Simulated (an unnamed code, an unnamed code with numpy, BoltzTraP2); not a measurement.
# Ca2TeSe (invented, CuAu-ordered zincblende type): band edges, effective masses and transport, part 3 of 3

Wanted: the gap, valleys, effective masses and constant-relaxation-time transport of Ca2TeSe (invented, CuAu-ordered zincblende type).

unnamed code; DFT PBEsol, scalar-relativistic, plane waves, PAW.

So far, gap on the ground-state mesh (eV): step 2 (a first look on a coarse mesh) 2.69; step 3 (rough relaxation) 2.37; step 4 (relaxation) 2.37; step 5 (tight relaxation) 2.41; step 7 (effective masses) 2.41. Also electron density-of-states mass at 300 K (m_e): step 8 (Boltzmann transport at constant relaxation time) 0.435.

## Step 9: BoltzTraP2

BoltzTraP2 reads the same dense bands, as an independent check.

This step: DFT PBEsol, scalar-relativistic, plane waves, PAW; rigid bands, constant relaxation time (BoltzTraP2 26.3.1).

On the command line:

```bash
$ btp2 -vv -n 2 interpolate -m 5 -e -0.11 -E 0.11 boltztrap.boltztrap
$ btp2 -vv -n 2 integrate interpolation.bt2 300:801:250
```

Wall time 3.3 s (2 threads of Arm Neoverse V2, shared host); peak memory 0.76 GiB; 3.6 s of CPU time.

Resolved: 1.6 or more steps of the interpolation mesh to the thermal or Fermi wavevector, and some 400 points in the thermal shell; interpolated between the rows of .condtens and .halltens to the stated doping; y agrees with x. Transport, by row:

```
T (K)  doping (cm^-3, + holes)  mu - E_VBM (eV)  S x (uV/K)  S z (uV/K)  sigma/tau x (1/(Ω m s))  sigma/tau z (1/(Ω m s))  kappa_e/tau x (W/(m K s))  kappa_e/tau z (W/(m K s))  R_H xyz, B along z (cm³/C)  resolved by the mesh
  300                 -1.00e21            2.817       -39.6       -43.5                  2.34e19                  4.24e19                    1.70e14                    3.06e14                    -0.00572                   yes
  300                 -3.00e20            2.678       -51.5       -59.2                  9.69e18                  1.74e19                    7.26e13                    1.29e14                      -0.021                    no
  300                 -1.00e20            2.568       -64.3       -75.5                  4.12e18                  7.08e18                    3.02e13                    5.06e13                     -0.0638                    no
  300                 -3.00e19             2.48      -119.7      -122.8                  1.48e18                  2.41e18                    9.00e12                    1.47e13                      -0.206                    no
  300                 -1.00e19            2.432      -197.3      -203.6                  5.26e17                  8.30e17                    2.90e12                    4.61e12                      -0.607                    no
  300                 -1.00e18            2.362      -385.7      -399.3                  5.36e16                  8.09e16                    2.91e11                    4.19e11                       -6.13                    no
  300                  1.00e18           0.1618       747.6       694.5                  1.75e16                  7.70e14                    7.78e10                     3.34e9                        1.97                   yes
  300                  1.00e19           0.1021       549.2       496.5                  1.75e17                  7.67e15                    7.79e11                    3.39e10                       0.197                   yes
  300                  3.00e19           0.0733       454.7       402.4                  5.24e17                  2.28e16                    2.34e12                    1.02e11                      0.0653                   yes
  300                  1.00e20            0.041       351.5       300.4                  1.75e18                  7.39e16                    7.81e12                    3.42e11                      0.0194                   yes
  300                  3.00e20           0.0092       258.1       210.7                  5.23e18                  2.05e17                    2.36e13                    1.03e12                     0.00625                   yes
  300                  1.00e21          -0.0337       158.4       126.4                  1.71e19                  5.48e17                    7.98e13                    3.51e12                     0.00165                   yes
  550                 -1.00e21            2.805       -70.9       -72.8                  2.29e19                  4.16e19                    3.02e14                    5.52e14                    -0.00552                   yes
  550                 -3.00e20            2.657       -96.4       -98.8                  9.15e18                  1.65e19                    1.28e14                    2.28e14                     -0.0214                   yes
  550                 -1.00e20            2.545      -126.4      -133.5                  3.83e18                  6.62e18                    5.15e13                    8.90e13                     -0.0648                    no
  550                 -3.00e19            2.451      -195.4        -203                  1.32e18                  2.19e18                    1.55e13                    2.68e13                      -0.213                   yes
  550                 -1.00e19            2.386      -279.4      -287.6                  4.60e17                  7.52e17                    5.11e12                    8.69e12                      -0.633                   yes
  550                 -1.00e18             2.27      -472.8      -481.9                  4.70e16                  7.60e16                    5.06e11                    8.50e11                       -6.32                   yes
  550                  1.00e18           0.3382         794       819.1                  1.56e16                  5.85e14                    8.89e10                    1.03e10                         1.6                   yes
  550                  1.00e19           0.2289       595.6       622.1                  1.56e17                  5.86e15                    8.92e11                    1.06e11                       0.159                   yes
  550                  3.00e19           0.1766         501       528.1                  4.67e17                  1.75e16                    2.68e12                    3.19e11                       0.053                   yes
  550                  1.00e20           0.1186       397.1       426.3                  1.55e18                  5.80e16                    8.93e12                    1.07e12                      0.0158                   yes
  550                  3.00e20           0.0637       302.3         337                  4.62e18                  1.70e17                    2.68e13                    3.23e12                     0.00515                   yes
  550                  1.00e21          -0.0031       197.7       252.1                  1.50e19                  5.40e17                    8.90e13                    1.11e13                     0.00143                   yes
  800                 -1.00e21            2.786      -100.2      -101.1                  2.22e19                  4.04e19                    4.21e14                    7.51e14                    -0.00526                   yes
  800                 -3.00e20            2.626      -138.7      -141.7                  8.55e18                  1.54e19                    1.72e14                    3.04e14                     -0.0213                   yes
  800                 -1.00e20            2.507      -186.2      -192.7                  3.41e18                  5.96e18                    6.78e13                    1.18e14                     -0.0662                   yes
  800                 -3.00e19            2.401      -265.1      -273.1                  1.13e18                  1.93e18                    2.14e13                    3.70e13                      -0.221                   yes
  800                 -1.00e19            2.317      -351.7      -360.2                  3.91e17                  6.61e17                    7.19e12                    1.24e13                       -0.66                   yes
  800                 -1.00e18            2.154      -546.3      -555.2                  3.98e16                  6.69e16                    7.19e11                    1.24e12                        -6.6                   yes
  800                  1.00e18            0.527       815.4         937                  1.34e16                  6.95e14                    8.89e10                    2.07e10                        1.52                   yes
  800                  1.00e19           0.3682         617       739.2                  1.34e17                  6.96e15                    8.92e11                    2.09e11                       0.152                   yes
  800                  3.00e19           0.2922       522.3       644.9                  4.00e17                  2.09e16                    2.68e12                    6.27e11                      0.0506                   yes
  800                  1.00e20           0.2083       418.3       542.4                  1.33e18                  6.97e16                    8.93e12                    2.09e12                      0.0151                   yes
  800                  3.00e20             0.13       323.2         451                  3.95e18                  2.10e17                    2.68e13                    6.25e12                     0.00498                   yes
  800                  1.00e21           0.0381       217.8       357.9                  1.27e19                  7.15e17                    8.93e13                    2.07e13                     0.00144                   yes
```

Where its mesh resolves the carriers it lies within 2 µV/K of the own sums, in the mean over directions.

## Step 10: Transport again, with the gap or the interpolation changed

Another number of star functions tests whether the interpolation has settled.

This step: DFT PBEsol, scalar-relativistic, plane waves, PAW (unnamed code with numpy post-processing).

Numbers from this step:

```
electron density-of-states mass at 300 K : 0.438 m_e, all valleys; rough where light
```

Mean of the diagonal. The Seebeck coefficient by n-type doping:

```
n-type doping (cm^-3)  300 K (μV/K)  600 K (μV/K)  900 K (μV/K)
               1.0e17          -582          -688          -774
               1.0e18          -385          -490          -576
               3.0e18          -293          -397          -482
               1.0e19          -197          -297          -381
               3.0e19          -122          -212          -293
               1.0e20         -66.2          -141          -210
               3.0e20           -54          -106          -156
               1.0e21         -39.6         -77.6          -112
```

Mean of the diagonal. Seebeck coefficient against p-type doping:

```
p-type doping (cm^-3)  300 K (μV/K)  600 K (μV/K)  900 K (μV/K)
               1.0e17           929          1014          1069
               1.0e18           730           816           870
               3.0e18           636           721           776
               1.0e19           532           617           672
               3.0e19           438           523           577
               1.0e20           335           420           474
               3.0e20           242           327           380
               1.0e21           148           228           277
```

Settings: bands on 12×12×10 points, 467 star functions (2 a point), sums on 55×55×40; no shift of the gap.

For p-type 1e18 cm⁻³ at 900 K the Seebeck coefficient goes from 870 to 870 µV/K.

## Step 11: Summary of results

| Quantity | Value |
| --- | --- |
| gap | 2.410 eV, indirect |
| valence-band maximum | X |
| conduction-band minimum | Γ |
| electron masses (mₑ) | 0.32, 0.476, 0.476 |
| hole masses (mₑ) | 0.981, 6.13, 11.9 |
| hole valleys | 2 |
| Seebeck coefficient at 300 K, n-type 1e19 cm⁻³ (x, y, z) | -196, -196, -201 µV/K |
| Seebeck coefficient at 300 K, p-type 1e19 cm⁻³ (x, y, z) | 549, 549, 498 µV/K |

Ca2TeSe (invented, CuAu-ordered zincblende type) has an indirect gap of 2.41 eV at this level, from X to Γ, with conductivity masses of 0.41 mₑ (from the curvature) for electrons and 2.4 mₑ for holes. A second conduction valley lies only 0.244 eV higher and fills at high doping or temperature. At 1e20 cm⁻³ and 300 K the power factor over τ is larger for holes, by a factor of 6.4; equal relaxation times are assumed, which favours heavy bands. BoltzTraP2 and the finer own interpolation differ by 0 µV/K in the median over 7 shared points, 1 at most. Between 1e17 and 1e18 cm⁻³ the Seebeck coefficient of holes falls by 198 µV/K, the (k/e) ln 10 = 198 µV/K a decade of a non-degenerate gas. At 300 K and 1e18 cm⁻³ the holes give a Lorenz number of 1.48e-8 V²/K², against 1.86e-8 for one parabolic band: bands that are flat along one direction or narrow against kT pull it down (1.49e-8 in two dimensions). Semilocal functionals usually give gaps that are too small, and light masses that are too light along with them. Spin–orbit coupling is left out, which can shift and split bands of the heavier elements. The structure was built on a prototype and is not known to exist; its stability against other structures was not tested.

[Launcher and loader lines and one remark on files are left out of these logs.]

[Logs are printed without paths, hosts, clocks, repeated set-up lines and the standing remarks that a program may print on its own settings, such as how far it seeks lower states.]

[Hosts, paths, dates, database ids (printed as entryN), source tags and the programs' standing remarks are cut or masked in the printed files.]
